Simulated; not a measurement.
# Band gap of Si2MoN4 (MoSi2N4 type monolayer) from density functionals to GW, part 2 of 2

Aim: the gap of Si2MoN4 (MoSi2N4 type monolayer) at several levels of theory on one structure, with the time that each takes.

Density functionals, hybrids and G0W0, plane waves, PAW. Known limits of the many-body steps: finite bands, screening cutoff and k mesh; no spin-orbit coupling in G0W0; screening cutoff under 40 eV in some runs.

So far. Step 3 (PBEsol+SOC on the 9×9×1 mesh): Over mesh and listed points the gap is 1.777 eV, from k = Γ to k = (0.333, 0.333, 0.000). The least direct gap found is 2.078 eV, at k = (0.333, 0.333, 0.000). PBEsol+SOC against PBEsol: 1.777 − 1.780 = −0.003 eV, with the same mesh, set of files (read in its fully relativistic form for the spin-orbit run) and cutoff, and both edges at the same k points.

**5. G0W0@PBEsol, 6×6×1 mesh, 182 empty bands, screening to 45 eV**

G0W0 replaces the xc potential by a self-energy built once from the orbitals of the start. Levels are corrected in the window of bands that the input names, at points of the mesh.

This step: G0W0 on PBEsol, plane waves, PAW.

Input file input.yaml:

```yaml
crystal:
  lattice:
    - [2.8779880095, 0.0, 0.0]
    - [-1.4389940048, 2.492410728, 0.0]
    - [0.0, 0.0, 37.1]
  atoms:
    - { symbol: Mo, position: [0.0, 0.0, 0.5] }
    - { symbol: "N", position: [0.3333333333, 0.6666666667, 0.5332616174] }
    - { symbol: "N", position: [0.3333333333, 0.6666666667, 0.4667383826] }
    - { symbol: Si, position: [0.3333333333, 0.6666666667, 0.5800330166] }
    - { symbol: Si, position: [0.3333333333, 0.6666666667, 0.4199669834] }
    - { symbol: "N", position: [0.6666666667, 0.3333333333, 0.593829207] }
    - { symbol: "N", position: [0.6666666667, 0.3333333333, 0.406170793] }
  periodic: [true, true, false]
kpoints:
  mp_grid: { grid: [6, 6, 1] }
hamiltonian:
  xc: pbesol
scf:
  occupations: { method: fixed }
  convergence: { dr2_threshold: 1.0e-10 }
gw:
  n_empty_bands: 182
  ecut_chi: 45.0
  qp_bands: [v2, c2]
  qp_kpoints: band_edges
  screening: { model: contour_deformation }
```

Started as:

```sh
$ dft run input.yaml --threads 4 --pin off --max-ram 17510MiB --backend cpu --events-out ev --progress --plain --runs-dir out
```

Numbers of over 12 decimals in the logs are rounded to 6 here.

Log:

```text
[...]
Crystal: 7 atoms, lattice volume = 266.123 Å³
Basis set: ecut = 420 eV, 5223 PW (Γ)
Bands: 28, of which v1, the nominal top of the filled ones, is band 21 counted from 1 (20 counted from 0)
Symmetry: 12 space group operations
[...]
k-points: 7 of 36 (time reversal used)
[...]
1    23     -2.6409   -15.4213    -3.7400   -20.5290  0.7569    -1.2154    -1.2732  root
[...]
6    20     -7.7009   -21.0126     3.4516   -17.2408  0.7606    -8.0234    -8.0211  root
     6    21     -5.7809   -20.9196     1.3614   -20.0262  0.7647    -5.3156    -5.3128  root
     6    22     -3.6385   -17.1415    -3.1051   -21.5736  0.7601    -2.2654    -2.3116  root
     6    23     -1.2169   -15.9563    -4.9089   -22.2234  0.7346     0.2253     0.1413  root
[key lines of the parts left out:]
SCF converged after 10 iterations
Free energy (F): -7661.887118 eV
Fermi energy:    -5.417804 eV
```

Wall time 57 s (4 threads of Arm Neoverse V1, shared host); peak memory 1.5 GiB; 3.6 min of CPU time.

Numbers from this step:

| Quantity | Value |
| --- | --- |
| bands summed | 203 |
| plane waves in the screening matrix | 203 |
| G0W0 gap over the corrected points | 2.704 eV |
| k of the valence top | 0, 0, 0 |
| k of the conduction bottom | 0.3333, 0.3333, 0 |
| starting gap on the mesh | 1.779 eV |
| Z at the valence top | 0.7643 |
| Z at the conduction bottom | 0.7601 |
| least direct G0W0 gap over the corrected points | 3.001 eV |

Over 6 of 7 irreducible mesh points the G0W0 gap is 2.704 eV, from k = Γ to k = (0.333, 0.333, 0.000). The PBEsol gap of this run on the mesh is 1.779 eV. The two states that bound the G0W0 gap lie that far apart at the start, so the correction of the gap is 2.704 − 1.779 = +0.925 eV.

**6. All levels together**

Each gap is the least one over the points named; times are wall times on shared hosts, not benchmarks. A G0W0 time includes the run's own self-consistent start. Runs with listed points see these and the mesh alone, so an edge that moves elsewhere is missed. Rows marked * are further runs, not shown as steps, whose inputs differ from the G0W0 step on the same start in the columns given; solver thresholds can differ too. Rows marked ? have an edge level that the program doubts.

| level | mesh | files, cutoff | bands summed, screening | points | gap (eV) | valence top | conduction bottom | least direct gap (eV) | time |
| --- | --- | --- | --- | --- | --- | --- | --- | --- | --- |
| PBEsol | 9×9×1 | soft_2 PAW, 420 eV | - | mesh and path | 1.780 | Γ | (0.333, 0.333, 0.000) | 2.145 | 7.8 s |
| PBEsol+SOC | 9×9×1 | soft_2 PAW, 420 eV | - | mesh and listed points | 1.777 | Γ | (0.333, 0.333, 0.000) | 2.078 | 37 s |
| HSE06 | 6×6×1 | soft_2 PAW, 420 eV | - | mesh and listed points | 2.349 | Γ | (0.333, 0.333, 0.000) | 2.648 | 50 s |
| G0W0@PBEsol*? | 6×6×1 | soft_2 PAW, 420 eV | 96, 25 eV | 6 of 7 irreducible mesh points | 2.720 | Γ | (0.333, 0.333, 0.000) | 2.988 | 22 s |
| G0W0@PBEsol | 6×6×1 | soft_2 PAW, 420 eV | 203, 45 eV | 6 of 7 irreducible mesh points | 2.704 | Γ | (0.333, 0.333, 0.000) | 3.001 | 57 s |

**7. Results**

| Quantity | Value |
| --- | --- |
| PBEsol, over mesh and path | 1.780 eV |
| PBEsol+SOC, over mesh and listed points | 1.777 eV |
| HSE06, over mesh and listed points | 2.349 eV |
| G0W0@PBEsol (203 bands, 6×6×1), over 6 of 7 irreducible mesh points | 2.704 eV |
| known limits | finite bands, screening cutoff and k mesh; no spin-orbit coupling in G0W0; screening cutoff under 40 eV in some runs |

What this shows: The rows run from 1.777 eV (PBEsol+SOC) to 2.720 eV (G0W0@PBEsol (96 bands, 6×6×1)). They differ in mesh, bands and screening cutoff of G0W0 and the points over which the gap was sought as well as in level, so only pairs that share these are like for like. PBEsol+SOC against PBEsol: 1.777 − 1.780 = −0.003 eV, with the same mesh, set of files (read in its fully relativistic form for the spin-orbit run) and cutoff, and both edges at the same k points. The spin-orbit run sees mesh and listed points alone, so its gap is an upper bound: the coupling can move an edge off these points, the more so as this crystal has no centre of inversion, and the change over the zone, its sign included where it is small, is not known. G0W0@PBEsol (203 bands, 6×6×1) moves the gap of its own start on the mesh by 2.704 − 1.779 = +0.925 eV, between the same two levels. Both edges that PBEsol shows over mesh and path lie at k points where levels were corrected. Levels at other points were not corrected, so a lower G0W0 gap elsewhere in the zone is not ruled out. What spin-orbit coupling does to the G0W0 levels was not computed, so no sum with the G0W0 gap is formed. For G0W0@PBEsol: from 96 bands and 25 eV to 203 bands and 45 eV the gap moves by 2.704 − 2.720 = −0.016 eV; bands and screening cutoff rise together, so their parts are not told apart. Two runs can't test a law of convergence, so the limit is not known. The G0W0 runs are scalar-relativistic. No pair of G0W0 runs that differ in the mesh alone is shown (6×6×1 is a supercell whose nearest images lie 17 Å apart), so the error from the mesh is not known here. G0W0 is shown with one set of atomic data (soft_2 PAW), so the error from the files is not known here. A screening cutoff under 40 eV is crude: G0W0@PBEsol with 96 bands at 25 eV.

[Paths, hosts, dates, memory and timing lines, banners, echoed tables and standing remarks are left out of the program output.]

[Logs are printed without paths, hosts, clocks, repeated set-up lines and the standing remarks that a program may print on its own settings, such as how far it seeks lower states.]

[Runs of the session that timed out or met a known fault of the program may be left out.]

[Cells called generated may have been cut or substituted from an entry of the Crystallography Open Database or the Materials Project.]

[Hosts, paths, dates, database ids (printed as entryN), source tags and the programs' standing remarks are cut or masked in the printed files.]
